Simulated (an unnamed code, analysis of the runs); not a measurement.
# Scatterers in a linear Cu chain, part 5 of 5

Wanted: T(E), conductance and thermopower of the chain with each of a few defects.

unnamed code; DFT LDA, plane waves, PAW; relaxation of a chain's period (the session's first sound run).

So far, transmission at the energy nearest the Fermi level, one spin: step 5 (the open system, 14 atoms, defect C set into the chain) 0.633; step 7 (transmission, 13 atoms, defect one atom moved sideways, not relaxed) 1.000.

## 10. The open system, 14 atoms, defect F placed at the side, top site

This step: DFT LDA, plane waves, PAW; transmission of a junction in a chain (unnamed code).

The transmission is computed for this geometry in the same way.

input.yaml reads:

```yaml
crystal:
  lattice:
    - [7.5, 0.0, 0.0]
    - [0.0, 7.5, 0.0]
    - [0.0, 0.0, 28.7925090925]
  atoms:
    - { symbol: Cu, position: [0.5, 0.5, 1.0e-10] }
    - { symbol: Cu, position: [0.5, 0.5, 0.0769230771] }
    - { symbol: Cu, position: [0.5, 0.5, 0.1538461541] }
    - { symbol: Cu, position: [0.5, 0.5, 0.2307692311] }
    - { symbol: Cu, position: [0.5, 0.4410569367, 0.3144696586] }
    - { symbol: Cu, position: [0.5, 0.5278384898, 0.3919597095] }
    - { symbol: Cu, position: [0.5, 0.3504802297, 0.4604094786] }
    - { symbol: Cu, position: [0.5, 0.5365871577, 0.5268247104] }
    - { symbol: Cu, position: [0.5, 0.4548264436, 0.6045828883] }
    - { symbol: Cu, position: [0.5, 0.5286288511, 0.6862120627] }
    - { symbol: Cu, position: [0.5, 0.5, 0.7692307691] }
    - { symbol: Cu, position: [0.5, 0.5, 0.8461538461] }
    - { symbol: Cu, position: [0.5, 0.5, 0.9230769231] }
    - { symbol: F, position: [0.5, 0.6085211127, 0.458735643] }
kpoints:
  mp_grid: { grid: [1, 1, 5] }
scf:
  occupations: { method: fermi_dirac, width: 0.05 }
hamiltonian:
  xc: lda
output:
  transmission:
    e_range: [-2, 2]
    de: 0.035
    kmesh: [1, 1]
    reduced_basis: true
    leads: [[12, 0]]
  dos: { projected: true, e_range: [-4, 3] }
  write_potential: true
  write_density: true
  volumetric_format: npy
```

Started as:

```bash
$ dft run input.yaml --threads 4 --pin off --max-ram 8192MiB --backend cpu --events-out ev --progress --plain --runs-dir out
```

Numbers of over 12 decimals in the logs are rounded to 6 here.

What it wrote:

```text
[...]
Crystal: 14 atoms, lattice volume = 1619.579 Å³
Basis set: ecut = 420 eV, 31649 PW (Γ)
Bands: 153, of which v1, the nominal top of the filled ones, is band 127 counted from 1 (126 counted from 0)
Symmetry: 2 space group operations
[...]
k-points: 3 of 5 (time reversal used)
[...]
SCF iter   1: F=—  HF=-85984.813951 eV  |F-HF|=—  |Δ(HF+E_count)|=         —  Δρ=8.01e-3  dr2=8.09e-1  ethr=1.77e-3  ⟨swp⟩=7.3  Hψ=1986  notcnv=0  defer=31
[...]
SCF iter  18: F=-85984.734817 eV  HF=-85984.734817 eV  |F-HF|=3.69e-8  |Δ(HF+E_count)|=   1.39e-8  Δρ=2.14e-6  dr2=8.75e-8  ethr=3.94e-11  ⟨swp⟩=11.3  Hψ=1730  notcnv=0
SCF 1 converged in 18 iterations: F = -85984.734817 eV  dr2 = 8.75e-8
[...]
transmission: 36 of 216 steps passed
transmission: 72 of 216 steps passed
[...]
transmission: 216 of 216 steps passed
SCF converged after 18 iterations
Free energy (F): -85984.734817 eV
[...]
Internal energy: -85984.598397 eV  (E = F + TS)
E sigma→0 (E₀):  -85984.666607 eV
Entropy (-TS):   -0.136420 eV (-9.744 meV/atom)
Fermi energy:    -3.364101 eV
[...]
--- Band table (eV) ---
  k-point 0: bands = [... 123 lower, -3.5903, -3.5207, -3.4861, -3.4744, -3.3794, -2.4939, -2.4538, -1.3260, ... 22 higher]
  k-point 1: bands = [... 123 lower, -3.6029, -3.5212, -3.4862, -3.4738, -3.3190, -2.7124, -2.2180, -1.4261, ... 22 higher]
  k-point 2: bands = [... 123 lower, -3.6072, -3.5215, -3.4864, -3.4729, -3.2013, -2.9046, -1.9743, -1.6267, ... 22 higher]
--- Transmission ---
  basis      : 497 plane waves across, 36 finite elements along
  points     : 1, standing for a mesh of 1 x 1
[...]
filled         : 45.2 meV over the level at which it is neutral
    channels       : 1.000000e0 a spin
[...]
junction   : crystal 0 to crystal 0, 0.41 to 26.99 Å
    transmission   : 3.826502e-1 a spin
[...]
conductance    : 5.2874e13 S/m² at 300 K (5.3653e13 on every other energy)
[...]
resistance     : 1.2508e-2 Ω µm² beyond half of each lead's own
```

Wall time 64 s (4 threads of Intel Xeon Platinum 8259CL at 2.50GHz (Skylake/Cascade Lake), shared host); peak memory 3.2 GiB.

Numbers from this step:

- energy at zero smearing: -85984.6666 eV
- transmission at the energy nearest the Fermi level, one spin: 0.3827
- step of the lead's Hamiltonian: 8.8 meV
- conductance of the junction: 0.3839 G₀

The transmission, one spin by energy, zero at the Fermi level:

| energy (eV) | transmission, one spin |
| --- | --- |
| -2.00 | 0.270 |
| -1.90 | 0.287 |
| -1.79 | 0.304 |
| -1.69 | 0.315 |
| -1.58 | 0.266 |
| -1.48 | 0.296 |
| -1.37 | 1.27 |
| -1.23 | 0.718 |
| -1.12 | 0.617 |
| -1.05 | 1.44 |
| -1.02 | 1.22 |
| -0.92 | 1.33 |
| -0.84 | 1.36 |
| -0.81 | 1.20 |
| -0.70 | 0.598 |
| -0.60 | 0.672 |
| -0.53 | 0.914 |
| -0.49 | 0.325 |
| -0.39 | 0.585 |
| -0.28 | 0.313 |
| -0.18 | 0.253 |
| -0.07 | 0.308 |
| -0.01 | 0.383 |
| 0.07 | 0.433 |
| 0.17 | 0.506 |
| 0.28 | 0.582 |
| 0.38 | 0.663 |
| 0.48 | 0.747 |
| 0.59 | 0.830 |
| 0.69 | 0.904 |
| 0.80 | 0.960 |
| 0.91 | 0.992 |
| 0.97 | 0.999 |
| 1.01 | 0.998 |
| 1.11 | 0.979 |
| 1.22 | 0.943 |
| 1.36 | 0.875 |
| 1.47 | 0.816 |
| 1.57 | 0.751 |
| 1.68 | 0.682 |
| 1.78 | 0.607 |
| 1.89 | 0.525 |
| 1.99 | 0.438 |

The open channels of the lead, one spin by energy, zero at the Fermi level:

energy (eV), open channels of the lead, one spin and a bar from the least value:
```
   -2.000       3.00 ############
   -1.790       3.00 ############
   -1.615       3.00 ############
   -1.405       3.00 ############
   -1.195       4.00 ##################
   -0.985       6.00 ##############################
   -0.810       6.00 ##############################
   -0.600       6.00 ##############################
   -0.390       4.00 ##################
   -0.215       4.00 ##################
   -0.005       1.00 
    0.205       1.00 
    0.415       1.00 
    0.590       1.00 
    0.800       1.00 
    1.010       1.00 
    1.185       1.00 
    1.395       1.00 
    1.605       1.00 
    1.815       1.00
```

Projected DOS an atom over height of the atomic layer and energy from the Fermi level. Layers: Cu Cu Cu Cu Cu Cu CuF Cu Cu Cu Cu Cu Cu (hydrogen named only where alone); broadened by a Gaussian of 0.15 eV, since few k-points sample the long cell.

Values in states/eV, 22 rows by 13 columns, each cell a mean:
```
 0.2  0.1  0.2  0.2  0.1  0.2  0.4  0.2  0.1  0.2  0.2  0.1  0.2
 0.2  0.2  0.2  0.2  0.2  0.2  0.4  0.2  0.2  0.2  0.2  0.2  0.2
 0.2  0.1  0.3  0.2  0.2  0.2  0.3  0.2  0.2  0.2  0.3  0.1  0.2
 0.3  0.1  0.4  0.2  0.2  0.2  0.4  0.2  0.2  0.2  0.4  0.1  0.3
 0.2  0.2  0.3  0.3  0.2  0.2  0.3  0.2  0.2  0.3  0.3  0.2  0.2
 0.9  1.1  0.8  1.1  0.4  0.3  0.3  0.4  0.4  1.0  0.8  1.1  1.0
 3.0  3.4  3.8  3.5  2.8  0.8  0.5  0.9  2.8  3.4  4.3  3.6  3.1
 4.8  4.6  6.0  6.1  9.8  2.5  0.9  2.5  9.6  7.8  8.1  5.0  4.9
 8.8  7.6  8.8  9.7 13.0  4.6  1.7  4.3 12.2 11.3 10.7  7.3  8.3
 8.8  8.6  8.1  8.8  5.8  8.2  3.0  8.6  5.9  8.3  6.6  9.0  8.4
 4.9  6.3  3.9  4.9  2.8  8.7  3.3  8.8  2.9  5.2  3.4  5.2  5.9
 2.8  2.4  2.2  3.1  3.1  7.1  4.2  6.6  3.3  2.7  3.0  2.1  2.5
 2.2  2.1  3.0  2.6  2.1  3.4  2.4  3.6  2.4  1.4  2.4  3.0  1.9
 2.8  3.4  3.1  1.4  1.2  1.8  1.6  1.8  1.0  0.6  1.5  3.4  3.4
 1.9  1.7  1.2  0.5  1.2  2.2  1.6  2.0  1.0  0.4  0.7  1.2  1.8
 0.4  0.5  0.2  0.5  0.9  1.7  1.7  1.8  1.2  0.7  0.3  0.5  0.3
 0.6  0.2  0.2  0.7  0.7  0.6  0.7  0.7  1.0  0.9  0.6  0.2  0.3
 0.4  0.2  0.4  0.6  0.4  0.1  0.1  0.1  0.5  0.6  0.5  0.3  0.3
 0.1  0.5  1.0  0.6  0.2  0.0  0.0  0.0  0.1  0.3  0.7  1.0  0.4
 0.6  0.7  0.8  0.4  0.1  0.0  0.0  0.0  0.0  0.1  0.4  0.8  0.7
 1.1  0.9  0.5  0.2  0.0  0.0  0.0  0.0  0.0  0.0  0.2  0.6  1.0
 0.3  0.2  0.1  0.0  0.0  0.0  0.0  0.0  0.0  0.0  0.0  0.1  0.2
```
Columns: height of the atomic layer (Å) from 2.9e-9 to 26.6 (not evenly spaced); rows upwards: energy from the Fermi level (eV) from -3.98 to 1.47.

The conductance is 0.384 G₀, with 1 channel a spin open in the lead. The lead's Hamiltonian steps by 8.8 meV, which the program lets pass, though it counts in the error estimate. The largest term of the program's error estimate is 10 %.

## 11. Conductance and thermopower from T(E), 14 atoms (run 2)

This step: Landauer integrals over the computed T(E), interpolated linearly between its energies (analysis of the runs above).

Numbers from this step:

* conductance at 300 K, interpolated from T(E): 0.3835 G₀
* thermopower at 300 K: -15.27 μV/K
* Lorenz number over L0: 0.9812

T(E) held rigid; rough near sharp steps of T(E). The conductance at 300 K by shift of the leads' level:

| shift of the leads' level (eV) | conductance at 300 K (G₀) |
| --- | --- |
| -1.65 | 0.302 |
| -1.55 | 0.269 |
| -1.45 | 0.574 |
| -1.40 | 0.917 |
| -1.30 | 0.951 |
| -1.20 | 0.696 |
| -1.10 | 0.859 |
| -1.05 | 1.08 |
| -0.95 | 0.949 |
| -0.85 | 1.21 |
| -0.75 | 0.798 |
| -0.65 | 0.603 |
| -0.60 | 0.678 |
| -0.50 | 0.600 |
| -0.40 | 0.544 |
| -0.30 | 0.368 |
| -0.20 | 0.267 |
| -0.15 | 0.275 |
| -0.05 | 0.341 |
| 0.05 | 0.422 |
| 0.15 | 0.492 |
| 0.20 | 0.527 |
| 0.30 | 0.601 |
| 0.40 | 0.679 |
| 0.50 | 0.759 |
| 0.60 | 0.837 |
| 0.65 | 0.873 |
| 0.75 | 0.934 |
| 0.85 | 0.976 |
| 0.95 | 0.995 |
| 1.05 | 0.991 |
| 1.10 | 0.981 |
| 1.20 | 0.949 |
| 1.30 | 0.905 |
| 1.40 | 0.852 |
| 1.45 | 0.824 |
| 1.55 | 0.763 |
| 1.65 | 0.698 |

T(E) held rigid; rough near sharp steps of T(E). The thermopower at 300 K by shift of the leads' level:

| shift of the leads' level (eV) | thermopower at 300 K (μV/K) |
| --- | --- |
| -1.65 | 6.68 |
| -1.55 | -13.3 |
| -1.45 | -75.7 |
| -1.40 | -41.3 |
| -1.30 | 22.6 |
| -1.20 | 10.3 |
| -1.10 | -36.0 |
| -1.05 | -11.9 |
| -0.95 | -12.1 |
| -0.85 | 5.48 |
| -0.75 | 39.0 |
| -0.65 | -4.07 |
| -0.60 | -15.5 |
| -0.50 | 26.1 |
| -0.40 | 10.1 |
| -0.30 | 35.7 |
| -0.20 | 4.85 |
| -0.15 | -9.67 |
| -0.05 | -17.5 |
| 0.05 | -12.7 |
| 0.15 | -10.5 |
| 0.20 | -9.95 |
| 0.30 | -9.24 |
| 0.40 | -8.56 |
| 0.50 | -7.69 |
| 0.60 | -6.49 |
| 0.65 | -5.77 |
| 0.75 | -4.11 |
| 0.85 | -2.31 |
| 0.95 | -0.529 |
| 1.05 | 1.07 |
| 1.10 | 1.78 |
| 1.20 | 2.98 |
| 1.30 | 3.95 |
| 1.40 | 4.78 |
| 1.45 | 5.18 |
| 1.55 | 6.04 |
| 1.65 | 7.09 |

The two levels move by half the bias each and T(E) is held rigid. The current from the zero-bias T(E) by bias:

| bias (V) | current from the zero-bias T(E) (μA) |
| --- | --- |
| 0.000 | 0 |
| 0.100 | 2.97 |
| 0.200 | 5.91 |
| 0.300 | 8.87 |
| 0.400 | 11.9 |
| 0.500 | 15.1 |
| 0.600 | 18.6 |
| 0.700 | 22.6 |
| 0.800 | 27.2 |
| 0.900 | 32.0 |
| 1.000 | 37.0 |
| 1.100 | 42.6 |
| 1.200 | 48.6 |
| 1.300 | 54.3 |
| 1.400 | 60.1 |
| 1.500 | 66.4 |
| 1.600 | 73.7 |
| 1.700 | 81.9 |
| 1.800 | 90.4 |
| 1.900 | 98.2 |
| 2.000 | 106 |

The thermopower is -15.3 μV/K. The Lorenz ratio is 0.98, where the Wiedemann-Franz law gives 1. Moving the level by up to 0.1 eV either way gives -18 to -11 μV/K.

## 12. The same system on other settings: output.transmission.reduced_basis = false

This step: DFT LDA, plane waves, PAW; transmission of a junction in a chain; changed: output.transmission.reduced_basis = false (unnamed code).

System of this step: linear Cu chain, C set into the chain. The cell holds 14 atoms: 13 Cu and 1 C. Cell: a = 7.500 Å, b = 7.500 Å, c = 30.289 Å, α = 90.0°, β = 90.0°, γ = 90.0°. Regions: held atoms, 7 atoms (7 Cu); free atoms, 7 atoms (6 Cu and 1 C). Vacuum lies along a and b. The structure's axis is c.

The atoms of the transmission run (C set into the chain) are kept and the input is varied, to see whether the result depends on it. The ELF is not written this time.

input.yaml reads:

```yaml
crystal:
  lattice:
    - [7.5, 0.0, 0.0]
    - [0.0, 7.5, 0.0]
    - [0.0, 0.0, 30.2893090925]
  atoms:
    - { symbol: Cu, position: [0.5, 0.5, 0.0] }
    - { symbol: Cu, position: [0.5, 0.5, 0.073121786] }
    - { symbol: Cu, position: [0.5, 0.5, 0.146243573] }
    - { symbol: Cu, position: [0.5, 0.5, 0.219365359] }
    - { symbol: Cu, position: [0.5, 0.5, 0.2936945213] }
    - { symbol: Cu, position: [0.5, 0.5, 0.3685782699] }
    - { symbol: Cu, position: [0.5, 0.5, 0.4426809361] }
    - { symbol: Cu, position: [0.5, 0.5, 0.5573236849] }
    - { symbol: Cu, position: [0.5, 0.5, 0.6314259294] }
    - { symbol: Cu, position: [0.5, 0.5, 0.706307152] }
    - { symbol: Cu, position: [0.5, 0.5, 0.780634641] }
    - { symbol: Cu, position: [0.5, 0.5, 0.853756427] }
    - { symbol: Cu, position: [0.5, 0.5, 0.926878214] }
    - { symbol: C, position: [0.5, 0.5, 0.5000021235] }
kpoints:
  mp_grid: { grid: [1, 1, 4] }
scf:
  occupations: { method: fermi_dirac, width: 0.05 }
hamiltonian:
  xc: lda
output:
  transmission:
    e_range: [-2, 2]
    de: 0.035
    kmesh: [1, 1]
    reduced_basis: false
    leads: [[12, 0]]
  dos: { projected: true, e_range: [-4, 3] }
  write_potential: true
  write_density: true
  volumetric_format: npy
```

What it wrote:

```text
[...]
Crystal: 14 atoms, lattice volume = 1703.774 Å³
Basis set: ecut = 420 eV, 33365 PW (Γ)
Bands: 151, of which v1, the nominal top of the filled ones, is band 126 counted from 1 (125 counted from 0)
Symmetry: 16 space group operations
[...]
k-points: 3 of 4
[...]
SCF iter   1: F=—  HF=-85430.083023 eV  |F-HF|=—  |Δ(HF+E_count)|=         —  Δρ=9.55e-3  dr2=5.37e0  ethr=1.77e-3  ⟨swp⟩=7.3  Hψ=1922  notcnv=0  defer=5
[...]
SCF iter  19: F=-85429.731653 eV  HF=-85429.731654 eV  |F-HF|=7.81e-8  |Δ(HF+E_count)|=  4.37e-10  Δρ=2.19e-6  dr2=9.95e-8  ethr=3.98e-11  ⟨swp⟩=11.7  Hψ=1581  notcnv=0
SCF 1 converged in 19 iterations: F = -85429.731653 eV  dr2 = 9.95e-8
[...]
transmission: 7 of 44 steps passed
transmission: 11 of 44 steps passed
[...]
transmission: 44 of 44 steps passed
SCF converged after 19 iterations
Free energy (F): -85429.731653 eV
[...]
Internal energy: -85429.539888 eV  (E = F + TS)
E sigma→0 (E₀):  -85429.635771 eV
Entropy (-TS):   -0.191765 eV (-13.698 meV/atom)
Fermi energy:    -3.461098 eV
[...]
--- Band table (eV) ---
  k-point 0: bands = [... 122 lower, -3.6202, -3.5991, -3.5762, -3.5762, -3.3504, -3.3504, -2.7836, -2.3481, ... 21 higher]
  k-point 1: bands = [... 122 lower, -3.6201, -3.5814, -3.5814, -3.4678, -3.3496, -3.3496, -2.9258, -2.2004, ... 21 higher]
  k-point 2: bands = [... 122 lower, -3.6200, -3.5870, -3.5870, -3.3487, -3.3487, -3.3377, -3.0754, -2.0594, ... 21 higher]
--- Transmission ---
  basis      : 497 plane waves across, 44 finite elements along
  points     : 1, standing for a mesh of 1 x 1
[...]
filled         : 39.5 meV over the level at which it is neutral
    channels       : 1.000000e0 a spin
[...]
junction   : crystal 0 to crystal 0, 0.41 to 28.48 Å
    transmission   : 6.333811e-1 a spin
    conductance    : 8.7212e13 S/m² at 300 K (8.8264e13 on every other energy)
[...]
resistance     : 5.1189e-3 Ω µm² beyond half of each lead's own
```

Elapsed: 4.3 min, on 4 threads; peak memory 3.7 GiB.

Numbers from this step:

```
energy at zero smearing                                      : -85429.6358 eV
transmission at the energy nearest the Fermi level, one spin : 0.6334
step of the lead's Hamiltonian                               : 7.7 meV
conductance of the junction                                  : 0.6331 G₀
```

Table of transmission, one spin by energy, zero at the Fermi level:

| energy (eV) | transmission, one spin |
| --- | --- |
| -2.00 | 0.00407 |
| -1.90 | 0.862 |
| -1.86 | 0.955 |
| -1.79 | 0.513 |
| -1.69 | 0.934 |
| -1.58 | 0.194 |
| -1.48 | 0.163 |
| -1.37 | 0.178 |
| -1.23 | 0.422 |
| -1.16 | 1.20 |
| -1.12 | 1.20 |
| -1.02 | 1.15 |
| -0.92 | 0.931 |
| -0.81 | 0.753 |
| -0.70 | 0.688 |
| -0.60 | 0.697 |
| -0.49 | 0.730 |
| -0.39 | 0.754 |
| -0.28 | 0.760 |
| -0.18 | 0.749 |
| -0.07 | 0.678 |
| -0.01 | 0.633 |
| 0.07 | 0.603 |
| 0.17 | 0.559 |
| 0.28 | 0.518 |
| 0.38 | 0.480 |
| 0.48 | 0.445 |
| 0.59 | 0.415 |
| 0.69 | 0.388 |
| 0.80 | 0.364 |
| 0.91 | 0.344 |
| 1.01 | 0.325 |
| 1.11 | 0.309 |
| 1.22 | 0.294 |
| 1.36 | 0.276 |
| 1.47 | 0.264 |
| 1.57 | 0.252 |
| 1.68 | 0.241 |
| 1.78 | 0.231 |
| 1.89 | 0.220 |
| 1.99 | 0.210 |

The open channels of the lead, one spin by energy, zero at the Fermi level:

| energy (eV) | open channels of the lead, one spin |
| --- | --- |
| -2.000 | 3 |
| -1.895 | 3 |
| -1.790 | 3 |
| -1.685 | 3 |
| -1.615 | 3 |
| -1.510 | 3 |
| -1.405 | 3 |
| -1.300 | 3 |
| -1.195 | 4 |
| -1.090 | 4 |
| -0.985 | 6 |
| -0.915 | 6 |
| -0.810 | 6 |
| -0.705 | 6 |
| -0.600 | 6 |
| -0.495 | 4 |
| -0.390 | 4 |
| -0.285 | 4 |
| -0.215 | 4 |
| -0.110 | 3 |
| -0.005 | 1 |
| 0.100 | 1 |
| 0.205 | 1 |
| 0.310 | 1 |
| 0.415 | 1 |
| 0.485 | 1 |
| 0.590 | 1 |
| 0.695 | 1 |
| 0.800 | 1 |
| 0.905 | 1 |
| 1.010 | 1 |
| 1.115 | 1 |
| 1.185 | 1 |
| 1.290 | 1 |
| 1.395 | 1 |
| 1.500 | 1 |
| 1.605 | 1 |
| 1.710 | 1 |
| 1.815 | 1 |
| 1.885 | 1 |

It took 4.3 min against 53 s for the run it varies, and the conductance is 0.633 G₀ against 0.633 G₀.

The transmission at the energy nearest the Fermi level, one spin, channels at the energy nearest the Fermi level, one spin, step of the lead's Hamiltonian and conductance of the junction stay within 0.2 % plus 0.001 of the run it varies.

## 13. Summary of results

```json
{"conductance of the perfect wire": "1.13 G₀", "conductance, C set into the chain": "0.633 G₀", "thermopower, C set into the chain": "6.14 μV/K", "conductance, one atom moved sideways, not relaxed": "1.00 G₀", "thermopower, one atom moved sideways, not relaxed": "1.62 μV/K", "conductance, F placed at the side, top site": "0.384 G₀", "thermopower, F placed at the side, top site": "-15.3 μV/K"}
```

**Reading.** The lowest conductance comes with F placed at the side, top site (0.384 G₀) and the highest with one atom moved sideways, not relaxed (1.00 G₀). With C set into the chain, 55 % of the conductance of that run's own lead (1.14 G₀) is left. With one atom moved sideways, not relaxed, 89 % of the conductance of that run's own lead (1.13 G₀) is left, so it scatters little at the Fermi level. With F placed at the side, top site, 34 % of the conductance of that run's own lead (1.13 G₀) is left. Transport is coherent and elastic here: the atoms are frozen, so scattering by vibrations plays no part. With F placed at the side, top site several atoms of the wire itself moved far in the relaxation, so the changed stretch between the held leads may scatter as well as the defect. Adsorbates are named by the site where they were placed; the distances after each relaxation show where they ended. The free region is short: held atoms still bear up to 0.9 eV/Å after a relaxation, and in that cell it isn't centred on the defect. One term of the program's error estimate for a conductance, of a junction or of the perfect wire, reaches 37 % in this session. A cell with an odd number of electrons ran without spin; a level of the scatterer near the Fermi level could split if spin were allowed. Conductances of a perfect chain off the multiples of half a G0 come from band edges within the thermal window; the square box also splits pairs of bands that an isolated chain keeps degenerate, which moves such edges. The lead's cell of one atom keeps the chain straight and evenly spaced; a zigzag or dimerised form may lie lower.

[Logs are printed without paths, hosts, clocks, repeated set-up lines and the standing remarks that a program may print on its own settings, such as how far it seeks lower states.]

[Hosts, paths, dates, database ids (printed as entryN), source tags and the programs' standing remarks are cut or masked in the printed files.]
